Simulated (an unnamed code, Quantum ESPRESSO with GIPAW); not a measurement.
# 29Si and 7Li NMR of a model of thiosilicate glass, part 2 of 2

LAMMPS, the unnamed code and Quantum ESPRESSO with GIPAW; PBE.

So far. Step 1 (Electric field gradients): The largest coupling is 24.2 MHz, on S24 (bridging Si-S-Si).

### Step 3. Shieldings

Level of this step: DFT, PBE, plane-wave PAW (pslibrary 1.0.0 recipes), scalar-relativistic, GIPAW shieldings (Quantum ESPRESSO with GIPAW).

Linear response to a magnetic field of long wavelength gives the induced current, and from it the shielding tensor of every atom at once.

Input file nmr.in:

```
&inputgipaw
  job = 'nmr'
  prefix = 'x'
  tmp_dir = './tmp/'
  restart_mode = 'from_scratch'
  verbosity = 'low'
  q_gipaw = 0.01
  spline_ps = .true.
  conv_threshold = 1.0d-12
  use_nmr_macroscopic_shape = .false.
  pawproj(1) = .true.
  pawproj(2) = .true.
  pawproj(3) = .true.
/
```

Command:

```bash
$ mpirun -np 8 gipaw.x -in nmr.in > nmr.out
```

The program printed:

```text
[banner, memory and clock lines left out]
[a note of our patched build left out]

     Parallelizing q-star over 1 images

     IMPORTANT: XC functional enforced from input :
     Exchange-correlation= PBE
                           (   1   4   3   4   0   0   0)
     Any further DFT definition will be discarded
     Please, verify this is what you really want

[...]
alpha_pv=     90.2913 eV

     spline_ps is .false., expect some extrapolation errors

     q-space interpolation up to    60.00 Rydberg

     GIPAW job: nmr
     NMR macroscopic correction: no
[...]
Computing the magnetic susceptibility     isolve=0    ethr=  0.1000E-11
     Starting from scratch
     k-point #    1 of     1      pool #  1

     End of magnetic susceptibility calculation

     f-sum rule (1st term):
          -108.2064          0.5953          0.4499
             0.6100       -107.3100          0.7114
             0.4463          0.7040       -107.9090

     f-sum rule (2nd term):
            -1.2148          0.0017         -0.0022
             0.0022         -1.2300         -0.0163
            -0.0025         -0.0156         -1.2213

     f-sum rule (should be  -110.5804):
          -109.4213          0.5970          0.4477
             0.6122       -108.5400          0.6951
             0.4438          0.6885       -109.1303

[... susceptibilities left out ...]
     Contributions to the NMR chemical shifts: -------------------------------

     Macroscopic shape contribution in ppm:                    0.00
             0.0000          0.0000          0.0000
             0.0000          0.0000          0.0000
             0.0000          0.0000          0.0000

     Core contribution in ppm:

     Atom  1  Si  pos: (  0.849824  0.807285  0.623881)  core sigma:         837.79
     Atom  2  Si  pos: (  0.913083  0.371346  0.206963)  core sigma:         837.79
     Atom  3  Si  pos: (  0.241295  0.306739  0.655852)  core sigma:         837.79
     Atom  4  Si  pos: (  0.219800  0.758336  0.030651)  core sigma:         837.79
     Atom  5  Li  pos: (  0.453964  1.099352  0.849118)  core sigma:           0.00
     Atom  6  Li  pos: (  0.350317  1.061734  0.414639)  core sigma:           0.00
     Atom  7  Li  pos: (  0.709380  0.222256  0.666481)  core sigma:           0.00
     Atom  8  Li  pos: (  0.660502  0.731029 -0.039849)  core sigma:           0.00
     Atom  9  Li  pos: (  0.856813  1.084295  0.264168)  core sigma:           0.00
     Atom 10  Li  pos: (  0.038902  0.048201 -0.132954)  core sigma:           0.00
     Atom 11  Li  pos: (  0.461004  0.357110  0.164301)  core sigma:           0.00
     Atom 12  Li  pos: (  0.522947  0.589807  0.482909)  core sigma:           0.00
     Atom 13  S   pos: (  0.256440  0.142881  0.885902)  core sigma:         979.79
     Atom 14  S   pos: (  0.447556  0.234274  0.471083)  core sigma:         979.79
     Atom 15  S   pos: (  0.053519  0.947576  0.503358)  core sigma:         979.79
     Atom 16  S   pos: (  0.439323  0.914058  0.128009)  core sigma:         979.79
     Atom 17  S   pos: (  0.271917  0.597799  0.721165)  core sigma:         979.79
[...]
Atom 24  S   pos: (  0.181794  0.545656  0.228568)  core sigma:         979.79

     Bare contribution in ppm:

     Atom  1  Si  pos: (  0.849824  0.807285  0.623881)  bare sigma:         -28.62
[...]
Atom  2  Si  pos: (  0.913083  0.371346  0.206963)  bare sigma:         -29.85
[...]
Atom  3  Si  pos: (  0.241295  0.306739  0.655852)  bare sigma:         -29.35
[...]
Atom  4  Si  pos: (  0.219800  0.758336  0.030651)  bare sigma:         -29.10
[...]
Atom  5  Li  pos: (  0.453964  1.099352  0.849118)  bare sigma:          13.24
[...]
Atom  6  Li  pos: (  0.350317  1.061734  0.414639)  bare sigma:          11.85
[...]
Total NMR chemical shifts in ppm: ---------------------------------------
     (adopting the Simpson convention for anisotropy and asymmetry)-----------

     Atom  1  Si  pos: (  0.849824  0.807285  0.623881)  Total sigma:         339.39
[...]
Si      1    anisotropy:   -110.16    eta:    0.9379
[...]
Atom  2  Si  pos: (  0.913083  0.371346  0.206963)  Total sigma:         305.06
[...]
Si      2    anisotropy:    136.00    eta:    0.7164
[...]
Atom  3  Si  pos: (  0.241295  0.306739  0.655852)  Total sigma:         303.60
[...]
Si      3    anisotropy:     58.59    eta:    0.4302
[...]
Atom  4  Si  pos: (  0.219800  0.758336  0.030651)  Total sigma:         312.47
[...]
Si      4    anisotropy:    -86.51    eta:    0.7985
[...]
Atom  5  Li  pos: (  0.453964  1.099352  0.849118)  Total sigma:          81.33
[...]
Li      5    anisotropy:    -11.04    eta:    0.4807
[...]
Atom  6  Li  pos: (  0.350317  1.061734  0.414639)  Total sigma:          80.71
[...]
Li      6    anisotropy:     -7.83    eta:    0.3532
[...]
Atom  7  Li  pos: (  0.709380  0.222256  0.666481)  Total sigma:          80.89
[...]
Li      7    anisotropy:      5.60    eta:    0.5344
[...]
Atom  8  Li  pos: (  0.660502  0.731029 -0.039849)  Total sigma:          80.08
[...]
Li      8    anisotropy:     -8.99    eta:    0.7385
[...]
Atom  9  Li  pos: (  0.856813  1.084295  0.264168)  Total sigma:          81.53
[...]
Li      9    anisotropy:      6.75    eta:    0.5637
[...]
Atom 10  Li  pos: (  0.038902  0.048201 -0.132954)  Total sigma:          80.34
[...]
Li     10    anisotropy:     -6.55    eta:    0.8073
[...]
Atom 11  Li  pos: (  0.461004  0.357110  0.164301)  Total sigma:          78.95
[...]
Li     11    anisotropy:     -8.02    eta:    0.9751
[...]
Atom 12  Li  pos: (  0.522947  0.589807  0.482909)  Total sigma:          80.80
[...]
Li     12    anisotropy:     -5.61    eta:    0.8163
[...]
Atom 13  S   pos: (  0.256440  0.142881  0.885902)  Total sigma:         522.19
[...]
S      13    anisotropy:    236.05    eta:    0.9670
[...]
Atom 14  S   pos: (  0.447556  0.234274  0.471083)  Total sigma:         467.46
[...]
S      14    anisotropy:    347.34    eta:    0.6365
[...]
Atom 15  S   pos: (  0.053519  0.947576  0.503358)  Total sigma:         560.50
[...]
S      15    anisotropy:   -251.80    eta:    0.7027
[...]
Atom 16  S   pos: (  0.439323  0.914058  0.128009)  Total sigma:         608.43
[...]
S      16    anisotropy:   -344.20    eta:    0.2128
[...]
Atom 17  S   pos: (  0.271917  0.597799  0.721165)  Total sigma:         445.81
[...]
S      17    anisotropy:   -141.21    eta:    0.7543
[...]
Atom 18  S   pos: (  0.709418  0.566070  0.221501)  Total sigma:         503.46
[...]
S      18    anisotropy:    222.06    eta:    0.4420
[...]
Atom 19  S   pos: (  0.829558  0.152345  0.038538)  Total sigma:         651.63
[...]
S      19    anisotropy:    716.13    eta:    0.1450
[...]
Atom 20  S   pos: (  0.670902 -0.178276  0.629842)  Total sigma:         482.10
[...]
S      20    anisotropy:   -481.41    eta:    0.5445
[...]
Atom 21  S   pos: ( -0.018513  0.253913  0.511802)  Total sigma:         408.66
[...]
S      21    anisotropy:   -133.06    eta:    0.8772
[...]
Atom 22  S   pos: (  0.772037  0.541883  0.677238)  Total sigma:         535.24
[...]
S      22    anisotropy:   -407.64    eta:    0.8776
[...]
Atom 23  S   pos: ( -0.057957  0.907915  0.963360)  Total sigma:         295.03
[...]
S      23    anisotropy:   -472.80    eta:    0.4138
[...]
Atom 24  S   pos: (  0.181794  0.545656  0.228568)  Total sigma:         539.05
[...]
S      24    anisotropy:   -140.46    eta:    0.8446
[...]
```

This build of gipaw.x prints that it isn't audited and that its numbers are no references by themselves.

The f-sum rule, a check on cutoff and mesh, is missed by at most 2.0 electrons on its diagonal, or 0.09 an atom. Its off-diagonal terms don't vanish on a single k-point.

A miss over 0.008 electrons an atom is taken as too large, so these shieldings are not used. Thin k sampling, cutoff and PAW data all enter the sum rule, and none was varied here.

### Step 4. Sites, surroundings and quadrupolar couplings

The field gradients don't hang on that run, so they can still be read by class. Neighbours count within bond cut-offs, each next neighbour once. C_Q is for 7Li and 33S.

| atom | surroundings | further | mean bond (Å) | bridge angle (°) | C_Q (MHz) | η_Q |
| --- | --- | --- | --- | --- | --- | --- |
| Si1 | Q1 | next 1 Si | 2.134 | 98 | - | - |
| Si2 | Q2 | next 2 Si | 2.157 | 120 | - | - |
| Si3 | Q2 | next 2 Si | 2.148 | 121 | - | - |
| Si4 | Q3 | next 3 Si | 2.156 | 114 | - | - |
| Li5 | Li[4] | - | 2.436 | - | -0.130 | 0.41 |
| Li6 | Li[4] | - | 2.477 | - | -0.062 | 0.72 |
| Li7 | Li[5] | - | 2.555 | - | 0.109 | 0.82 |
| Li8 | Li[5] | - | 2.545 | - | 0.179 | 0.96 |
| Li9 | Li[5] | - | 2.669 | - | 0.197 | 0.49 |
| Li10 | Li[6] | - | 2.584 | - | -0.145 | 0.20 |
| Li11 | Li[4] | - | 2.431 | - | 0.156 | 0.81 |
| Li12 | Li[4] | - | 2.480 | - | -0.110 | 0.23 |
| S13 | non-bridging Si-S | near 3 Li | 2.076 | - | -21.7 | 0.25 |
| S14 | non-bridging Si-S | near 4 Li | 2.101 | - | -20.3 | 0.26 |
| S15 | non-bridging Si-S | near 3 Li | 2.078 | - | -21.3 | 0.19 |
| S16 | non-bridging Si-S | near 3 Li | 2.101 | - | -20.8 | 0.28 |
| S17 | bridging Si-S-Si | near 2 Li | 2.205 | 122 | -23.4 | 0.91 |
| S18 | non-bridging Si-S | near 3 Li | 2.071 | - | -22.6 | 0.11 |
| S19 | non-bridging Si-S | near 4 Li | 2.119 | - | -20.3 | 0.40 |
| S20 | non-bridging Si-S | near 5 Li | 2.146 | - | -17.49 | 0.19 |
| S21 | bridging Si-S-Si | near 3 Li | 2.230 | 119 | 23.5 | 0.83 |
| S22 | non-bridging Si-S | near 3 Li | 2.068 | - | -21.7 | 0.38 |
| S23 | bridging Si-S-Si | near 3 Li | 2.203 | 98 | 23.8 | 0.66 |
| S24 | bridging Si-S-Si | near 1 Li | 2.172 | 120 | 24.2 | 0.83 |

### Step 5. What came out

```yaml
non_bridging_anions_per_network_cation: 2.00
7li_li_with_6_neighbours: 1 atom, mean P_Q 0.15 MHz
7li_li_with_4_neighbours: 4 atoms, mean P_Q 0.12 MHz
7li_li_with_5_neighbours: 3 atoms, mean P_Q 0.18 MHz
33s_bridging_si_s_si: 4 atoms, mean P_Q 26.26 MHz
33s_non_bridging_si_s: 8 atoms, mean P_Q 21.05 MHz
```

**Reading.** The shieldings were not obtained, since the f-sum rule is missed by 2.0 electrons; the structure and its quadrupolar couplings stand. A cell this small, quenched at 10 K/ps, samples local units but gives no reliable shares of them. Strain and the lack of motion tend to raise the couplings of tetrahedral and modifier sites above measured ones. The network was inherited from an oxide model and only relaxed after the swap, so homopolar bonds and edge-sharing tetrahedra are likely too rare.

[Banner, clock, file and message-heading lines were taken out of the pw.x and gipaw.x logs.]

[Logs are printed without paths, hosts, clocks, repeated set-up lines and the standing remarks that a program may print on its own settings, such as how far it seeks lower states.]

[Hosts, paths, dates, database ids (printed as entryN), source tags and the programs' standing remarks are cut or masked in the printed files.]

[Where a shifted k mesh is named, it is that of the shielding runs; field gradients and relaxations by the unnamed code can have run on the unshifted mesh.]

[This study's Quantum ESPRESSO runs used a patched development version (8.0dev).]
